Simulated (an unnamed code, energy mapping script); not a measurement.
## NaVF3 in the perovskite structure: energy mapping under PBEsol+U (3.04 eV)

How strongly do the moments of NaVF3 in the perovskite structure couple under PBEsol+U (3.04 eV)? The plan is to run several orders and fit a Heisenberg model.

Program: the unnamed code. Level of theory: PBEsol with U = 3.04 eV on V d, ortho-atomic projectors; plane waves, U on orthogonalised atomic orbitals unless named otherwise, collinear spin, no spin–orbit coupling. Results are calculated unless marked as measured.

This is a report of a sequence of runs, with most program output left out.

In doubt: warnings of the run leave room for a lower electronic state (step 2), so energies may not be the lowest and differences between runs may mislead.

**1. The structure**

The structure is cubic, space group Pm-3m (No. 221). Conventional cell: a = 4.091 Å, b = 4.091 Å, c = 4.091 Å, α = 90.00°, β = 90.00°, γ = 90.00°. Nearest to Na lie 12 F at 2.89 Å. Nearest to V lie 6 F at 2.05 Å. Nearest to F lie 2 V at 2.05 Å and 4 Na at 2.89 Å. F has 2 V at 2.05 Å and 4 Na at 2.89 Å nearest. perovskite prototype, lattice guessed from radii. Farther neighbours and most contacts between anions are not listed.

As a file:

```cif
data_structure
_symmetry_space_group_name_H-M 'Pm-3m'
_symmetry_Int_Tables_number 221
_cell_length_a 4.0907
_cell_length_b 4.0907
_cell_length_c 4.0907
_cell_angle_alpha 90.000
_cell_angle_beta 90.000
_cell_angle_gamma 90.000
_cell_volume 68.46
loop_
_atom_site_label
_atom_site_type_symbol
_atom_site_symmetry_multiplicity
_atom_site_Wyckoff_symbol
_atom_site_fract_x
_atom_site_fract_y
_atom_site_fract_z
_atom_site_occupancy
Na1 Na 1 b 0.50000 0.50000 0.50000 1
V1 V 1 a 0.00000 0.00000 0.00000 1
F1 F 3 d 0.00000 0.00000 0.50000 1
```

This cell was built for the study (perovskite prototype, lattice guessed from radii), not taken from an experiment; the compound need not form in this structure.

The cell was relaxed beforehand in the unnamed code under PBEsol with U = 2.88 eV on V d, ortho-atomic projectors, from parallel moments.

The U corrects the self-interaction that lets semilocal functionals spread d and f electrons too far. Its value here is typed, not computed.

**2. Seed run in the crystal's own cell**

A corrected shell can settle in several orbital fillings. One parallel run, with an occupation width a fifth wider than the orders use, therefore is to supply the occupation matrices. All orders start from them.

File input.yaml:

```yaml
crystal:
  lattice:
    - [4.090747522, 4.090747522, 0.0]
    - [-4.090747522, 4.090747522, 0.0]
    - [0.0, 0.0, 4.090747522]
  atoms:
    - { symbol: Na, position: [0.0, 0.5, 0.5] }
    - { symbol: Na, position: [0.5, 0.0, 0.5] }
    - { symbol: V, position: [0.0, 0.0, 0.0], spin: 2.0 }
    - { symbol: V, position: [0.5, 0.5, 0.0], spin: 2.0 }
    - { symbol: F, position: [0.0, 0.0, 0.5] }
    - { symbol: F, position: [0.5, 0.5, 0.5] }
    - { symbol: F, position: [0.25, 0.25, 0.0] }
    - { symbol: F, position: [0.75, 0.75, 0.0] }
    - { symbol: F, position: [0.25, 0.75, 0.0] }
    - { symbol: F, position: [0.75, 0.25, 0.0] }
magnetization:
  spin_polarized: true
kpoints:
  mp_grid: { grid: [5, 5, 6] }
hamiltonian:
  xc: pbesol
  hubbard:
    sites: [{ species: V, l: d, u_eff: 3.04 }]
    projectors: ortho-atomic
scf:
  occupations: { method: fermi_dirac, width: 0.06 }
output:
  eigenvalues: true
```

The run is started by

```console
dft run input.yaml --threads 4 --pin off --max-ram 8192MiB --backend cpu --events-out ev --progress --plain --runs-dir out
```

Elapsed: 8.8 s, on 4 threads of Arm Neoverse V1, shared host; peak memory 0.68 GiB; 33 s of CPU time.

Numbers from this step:

* final state: ferromagnetic
* electrons in the corrected shells: 3.547, 3.547 e
* largest moment: 2.207 μB

**3. Order 1: parallel, cell A of 10 atoms**

Each cell gets its own parallel run on the same mesh, so that most of the mesh error cancels in the differences.

This run holds the same structure in another cell (a 5.785 → 4.091 Å, c 4.091 → 5.785 Å).

File input.yaml:

```yaml
crystal:
  lattice:
    - [0.0, 0.0, 4.090747522]
    - [4.090747522, 4.090747522, 0.0]
    - [-4.090747522, 4.090747522, 0.0]
  atoms:
    - { symbol: Na, position: [0.5, 0.0, 0.5] }
    - { symbol: Na, position: [0.5, 0.5, 0.0] }
    - { symbol: V, position: [0.0, 0.0, 0.0], spin: 2.0 }
    - { symbol: V, position: [0.0, 0.5, 0.5], spin: 2.0 }
    - { symbol: F, position: [0.5, 0.0, 0.0] }
    - { symbol: F, position: [0.5, 0.5, 0.5] }
    - { symbol: F, position: [0.0, 0.25, 0.25] }
    - { symbol: F, position: [0.0, 0.75, 0.75] }
    - { symbol: F, position: [0.0, 0.25, 0.75] }
    - { symbol: F, position: [0.0, 0.75, 0.25] }
magnetization:
  spin_polarized: true
kpoints:
  mp_grid: { grid: [6, 5, 5] }
hamiltonian:
  xc: pbesol
  hubbard:
    sites:
      - { species: V, l: d, u_eff: 3.04 }
      - { site: 2, l: d, u_eff: 3.04, starting_ns: [{ spin: up, occupation_matrix: v3_major }, { spin: down, occupation_matrix: v3_minor }] }
      - { site: 3, l: d, u_eff: 3.04, starting_ns: [{ spin: up, occupation_matrix: v4_major }, { spin: down, occupation_matrix: v4_minor }] }
    projectors: ortho-atomic
    occupation_matrices:
      v3_major:
        matrix:
          - [0.119, 0.0, 0.0, 0.0, 0.0]
          - [0.0, 0.997, 0.0, 0.0, 0.0]
          - [0.0, 0.0, 0.997, 0.0, 0.0]
          - [0.0, 0.0, 0.0, 0.119, 0.0]
          - [0.0, 0.0, 0.0, 0.0, 0.997]
      v3_minor:
        matrix:
          - [0.101, 0.0, 0.0, 0.0, 0.0]
          - [0.0, 0.039, 0.0, 0.0, 0.0]
          - [0.0, 0.0, 0.039, 0.0, 0.0]
          - [0.0, 0.0, 0.0, 0.101, 0.0]
          - [0.0, 0.0, 0.0, 0.0, 0.039]
      v4_major:
        matrix:
          - [0.119, 0.0, 0.0, 0.0, 0.0]
          - [0.0, 0.997, 0.0, 0.0, 0.0]
          - [0.0, 0.0, 0.997, 0.0, 0.0]
          - [0.0, 0.0, 0.0, 0.119, 0.0]
          - [0.0, 0.0, 0.0, 0.0, 0.997]
      v4_minor:
        matrix:
          - [0.101, 0.0, 0.0, 0.0, 0.0]
          - [0.0, 0.039, 0.0, 0.0, 0.0]
          - [0.0, 0.0, 0.039, 0.0, 0.0]
          - [0.0, 0.0, 0.0, 0.101, 0.0]
          - [0.0, 0.0, 0.0, 0.0, 0.039]
scf:
  occupations: { method: fermi_dirac, width: 0.05 }
output:
  eigenvalues: true
  write_density: true
  write_potential: true
  elf: true
  volumetric_format: npy
```

Run time: 9.2 s. Hardware: 4 threads; peak memory 0.68 GiB; 35 s of CPU time.

Spin moment in the sphere by atom:

```
atom  spin moment in the sphere (μB)
 Na1                            0.00
 Na2                            0.00
  V3                            2.21
  V4                            2.21
  F5                            0.02
  F6                            0.02
  F7                            0.02
  F8                            0.02
  F9                            0.02
 F10                            0.02
```

The run ends ferromagnetic.

Spin density in the ac plane at fractional y = 0.000, with atoms of Na and V and F within 0.2 Å of it.

Ten even steps from '_' (-0.1 e/Å³) to '@' (3.2 e/Å³), each cell a mean:
```
##++..__________________::**
----..__________________::--
....______________________..
____________________________
____________________________
____________________________
____________________________
____________________________
____________________________
____________________________
____________________________
____________________________
____________________________
____________________________
____________________________
____________________________
::::..__________________..::
**==..__________________::++
@@++____________________::##
```
Columns run along a (4.1 Å), rows up along c (5.8 Å). Atoms in or near the plane, at fractional coordinates: Na at (0.50, 0.50), V at (0.00, 0.00), F at (0.50, 0.00).

ELF in the ac plane at fractional y = 0.000, with atoms of Na and V and F within 0.2 Å of it. It is the smooth field of the valence electrons, not physical close to the nuclei.

Values, 19 rows by 14 columns, each cell a mean:
```
0.74 0.76 0.45 0.09 0.46 0.78 0.72 0.65 0.77 0.75 0.22 0.15 0.64 0.76
0.73 0.74 0.47 0.13 0.32 0.69 0.80 0.80 0.78 0.62 0.16 0.18 0.63 0.74
0.38 0.40 0.27 0.12 0.16 0.41 0.64 0.68 0.58 0.34 0.11 0.15 0.34 0.39
0.10 0.12 0.12 0.08 0.07 0.16 0.32 0.36 0.26 0.13 0.06 0.09 0.13 0.11
0.05 0.05 0.05 0.04 0.02 0.03 0.03 0.04 0.03 0.02 0.03 0.04 0.05 0.05
0.03 0.03 0.03 0.02 0.01 0.01 0.02 0.03 0.02 0.01 0.01 0.02 0.03 0.03
0.02 0.02 0.01 0.01 0.02 0.14 0.34 0.39 0.27 0.10 0.01 0.01 0.02 0.02
0.01 0.01 0.01 0.01 0.16 0.47 0.59 0.58 0.58 0.40 0.05 0.01 0.01 0.01
0.01 0.01 0.00 0.02 0.36 0.60 0.44 0.34 0.54 0.58 0.18 0.01 0.00 0.00
0.01 0.01 0.00 0.02 0.39 0.61 0.39 0.26 0.51 0.59 0.20 0.02 0.00 0.00
0.01 0.01 0.00 0.01 0.24 0.55 0.58 0.53 0.60 0.50 0.09 0.01 0.01 0.01
0.02 0.02 0.01 0.01 0.05 0.25 0.47 0.51 0.41 0.19 0.01 0.01 0.01 0.02
0.03 0.03 0.02 0.01 0.01 0.02 0.08 0.10 0.06 0.01 0.01 0.02 0.03 0.03
0.04 0.04 0.04 0.03 0.02 0.01 0.02 0.02 0.02 0.01 0.02 0.04 0.04 0.04
0.07 0.07 0.08 0.06 0.05 0.09 0.17 0.20 0.14 0.07 0.05 0.07 0.08 0.07
0.27 0.28 0.21 0.11 0.13 0.33 0.56 0.60 0.49 0.26 0.09 0.13 0.26 0.28
0.64 0.65 0.41 0.13 0.26 0.60 0.77 0.79 0.73 0.52 0.14 0.18 0.55 0.65
0.76 0.77 0.47 0.10 0.42 0.76 0.76 0.72 0.79 0.73 0.21 0.16 0.65 0.77
0.70 0.73 0.41 0.07 0.50 0.79 0.62 0.49 0.72 0.78 0.25 0.13 0.59 0.72
```
Columns run along a (4.1 Å), rows up along c (5.8 Å). Atoms in or near the plane, at fractional coordinates: Na at (0.50, 0.50), V at (0.00, 0.00), F at (0.50, 0.00).

**4. Compensated +− start in cell A (10 atoms)**

This order reverses 4 of the 6 neighbours at 4.09 Å, counted for an average magnetic atom.

Changes to input.yaml since step 3:

```diff
@@ -9,3 +9,3 @@
     - { symbol: V, position: [0.0, 0.0, 0.0], spin: 2.0 }
-    - { symbol: V, position: [0.0, 0.5, 0.5], spin: 2.0 }
+    - { symbol: V, position: [0.0, 0.5, 0.5], spin: -2.0 }
     - { symbol: F, position: [0.5, 0.0, 0.0] }
@@ -26,3 +26,3 @@
       - { site: 2, l: d, u_eff: 3.04, starting_ns: [{ spin: up, occupation_matrix: v3_major }, { spin: down, occupation_matrix: v3_minor }] }
-      - { site: 3, l: d, u_eff: 3.04, starting_ns: [{ spin: up, occupation_matrix: v4_major }, { spin: down, occupation_matrix: v4_minor }] }
+      - { site: 3, l: d, u_eff: 3.04, starting_ns: [{ spin: up, occupation_matrix: v4_minor }, { spin: down, occupation_matrix: v4_major }] }
     projectors: ortho-atomic
```

Run time: 5.6 s. Hardware: 4 threads; peak memory 0.71 GiB; 21 s of CPU time.

Spin moment in the sphere by atom:

```
atom  spin moment in the sphere (μB)
 Na1                            0.00
 Na2                            0.00
  V3                            2.20
  V4                           -2.20
  F5                            0.02
  F6                           -0.02
  F7                            0.00
  F8                            0.00
  F9                            0.00
 F10                            0.00
```

The run ends antiferromagnetic, 26.25 meV a magnetic atom below the parallel order of its cell.

Spin density in the ac plane at fractional y = 0.000, with atoms of Na and V and F within 0.2 Å of it.

Ten even steps from '_' (-0.1 e/Å³) to '@' (3.2 e/Å³), each cell a mean:
```
##++..__________________::**
----..__________________::--
....______________________..
____________________________
____________________________
____________________________
____________________________
____________________________
____________________________
____________________________
____________________________
____________________________
____________________________
____________________________
____________________________
____________________________
::::..__________________..::
**==..__________________::++
@@++____________________::##
```
Columns run along a (4.1 Å), rows up along c (5.8 Å). Atoms in or near the plane, at fractional coordinates: Na at (0.50, 0.50), V at (0.00, 0.00), F at (0.50, 0.00).

ELF in the ac plane at fractional y = 0.000, with atoms of Na and V and F within 0.2 Å of it. It is the smooth field of the valence electrons, not physical close to the nuclei.

Values, 19 rows by 14 columns, each cell a mean:
```
0.74 0.76 0.45 0.09 0.46 0.78 0.72 0.65 0.77 0.75 0.22 0.15 0.64 0.76
0.73 0.74 0.46 0.13 0.32 0.69 0.80 0.80 0.78 0.62 0.16 0.18 0.63 0.74
0.38 0.39 0.27 0.12 0.16 0.41 0.64 0.68 0.58 0.33 0.11 0.15 0.34 0.39
0.10 0.12 0.12 0.08 0.07 0.16 0.32 0.36 0.26 0.13 0.06 0.09 0.13 0.11
0.05 0.05 0.05 0.04 0.02 0.03 0.03 0.04 0.03 0.02 0.03 0.04 0.05 0.05
0.03 0.03 0.03 0.02 0.01 0.01 0.02 0.03 0.02 0.01 0.01 0.02 0.03 0.03
0.02 0.02 0.01 0.01 0.02 0.14 0.34 0.39 0.27 0.10 0.01 0.01 0.02 0.02
0.01 0.01 0.01 0.01 0.16 0.47 0.59 0.58 0.58 0.40 0.05 0.01 0.01 0.01
0.01 0.01 0.00 0.02 0.36 0.60 0.44 0.34 0.54 0.58 0.18 0.01 0.00 0.00
0.01 0.01 0.00 0.02 0.39 0.61 0.39 0.26 0.51 0.59 0.20 0.02 0.00 0.00
0.01 0.01 0.00 0.01 0.24 0.55 0.58 0.53 0.60 0.50 0.09 0.01 0.01 0.01
0.02 0.02 0.01 0.01 0.05 0.25 0.47 0.51 0.41 0.19 0.01 0.01 0.01 0.02
0.03 0.03 0.02 0.01 0.01 0.02 0.08 0.10 0.06 0.01 0.01 0.02 0.03 0.03
0.04 0.04 0.04 0.03 0.02 0.01 0.02 0.02 0.02 0.01 0.02 0.04 0.04 0.04
0.07 0.08 0.08 0.06 0.05 0.09 0.17 0.20 0.14 0.07 0.05 0.07 0.08 0.07
0.27 0.28 0.21 0.11 0.13 0.33 0.56 0.60 0.49 0.26 0.09 0.13 0.26 0.28
0.64 0.65 0.41 0.13 0.26 0.60 0.77 0.79 0.73 0.52 0.14 0.18 0.55 0.65
0.76 0.77 0.47 0.10 0.42 0.76 0.76 0.72 0.79 0.73 0.21 0.16 0.65 0.77
0.70 0.73 0.41 0.07 0.50 0.79 0.62 0.49 0.72 0.78 0.25 0.13 0.59 0.72
```
Columns run along a (4.1 Å), rows up along c (5.8 Å). Atoms in or near the plane, at fractional coordinates: Na at (0.50, 0.50), V at (0.00, 0.00), F at (0.50, 0.00).

**5. From energies to couplings**

Each energy difference is a sum of couplings weighted by the pairs that the order reverses. A few near shells are fitted to the differences by least squares. Energies are those extrapolated to zero occupation width, not the free energies F.

Energies from the parallel order of the same cell:

```
         order  atoms  energy (meV a magnetic atom)  moments (μB)  moments kept as typed  opposed neighbours at 4.09 Å
      parallel     10                          0.00          2.21                    yes                             0
compensated +−     10                        -26.25          2.20                    yes                             4
```

Fitted to E = −Σ J e·e over ordered pairs of unit vectors (J > 0 favours parallel moments):

```
pair  distance (Å)  neighbours  J (meV)
 V–V          4.09           6    -3.28
```

Limits of this fit: with one coupling alone, temperatures are a scale of energy; one energy difference fixes this value, which holds the part of every shell that the order reverses.

In mean field these couplings order at 152 K.

**6. Monte Carlo**

Mean field ignores fluctuations and overstates the ordering temperature, so the model is also sampled. The heat capacity peaks where order sets in.

Classical unit spins with these couplings on 10×6×6 copies of a cell that holds the lowest order (720 spins), heat-bath sweeps, cooled from random directions, 1500 sweeps to settle and 4500 measured at each temperature, averaged over 4 runs.

```
T (K)  order along the lowest pattern  net moment  heat capacity (k_B a spin)
 18.3                            0.01        0.01                        1.02
 31.3                            0.02        0.01                        1.07
 50.7                            0.02        0.01                        1.20
 63.7                            0.02        0.01                        1.29
 76.7                            0.03        0.02                        1.51
 96.2                            0.03        0.02                        1.90
  103                            0.03        0.02                        2.15
  109                            0.03        0.02                        2.24
  122                            0.04        0.02                        1.01
  135                            0.04        0.02                        0.57
  155                            0.04        0.02                        0.35
  168                            0.04        0.02                        0.28
```

The smoothed heat capacity peaks at 104 K. The order column follows one pattern alone; equivalent domains or another pattern share the rest.

**7. Summary of results**

```json
{
 "lowest order tried": "compensated +−",
 "largest fitted value, V–V at 4.09 Å": "-3.28 meV",
 "ordering temperature, mean field": "152 K",
 "heat-capacity peak, Monte Carlo": "104 K"
}
```

**Reading.** Of the orders tried, NaVF3 in the perovskite structure prefers the order “compensated +−” under PBEsol+U (3.04 eV), with 4 of 6 neighbours at 4.09 Å opposed. Orders that were not tried, spirals among them, may lie lower. The model's best pattern is not among the orders that were run. The one fitted coupling is the V–V pair at 4.09 Å, antiferromagnetic at -3.3 meV, across a ligand at about 180°. It also takes up the part of reversed shells that are not fitted, so neither its size nor its rank as a single path is established. The orders also reverse pairs at 5.79 Å, which are not fitted, so the fitted values hold their part too. No fitted order reverses the pairs at 7.09 and 8.18 Å, so their coupling is unknown and is set to zero in the model. 1 energy difference fixes 1 coupling with none to spare, so the fit tests nothing. In the fitted orders moments change by up to 0.15 % against the parallel run of the same cell, so their size stays put. Monte Carlo puts the peak at 0.69 of the mean-field temperature, since mean field leaves out fluctuations. In tests on simple cubic and body-centred models such peaks lay 5 to 6 % under the bulk value. On cooling, the order along the one computed pattern stays at or under 0.04: the model settles in an equivalent domain, a degenerate mixture or another order. With one coupling alone these temperatures are a scale of energy; further couplings, frustrating ones above all, would move them. The cell was built from a prototype and relaxed; a distortion that needs a larger cell, or another structure that the compound may prefer, is not captured.

[Logs and program files are shortened in this print: banners, set-up blocks, solver, clock and traceback lines can be left out without a mark of their own.]

[Logs are printed without paths, hosts, clocks, repeated set-up lines and the standing remarks that a program may print on its own settings, such as how far it seeks lower states.]

[Hosts, paths, dates, database ids (printed as entryN), source tags and the programs' standing remarks are cut or masked in the printed files.]

[Where a cell is said to come from a database of computed structures, the database is the Materials Project.]
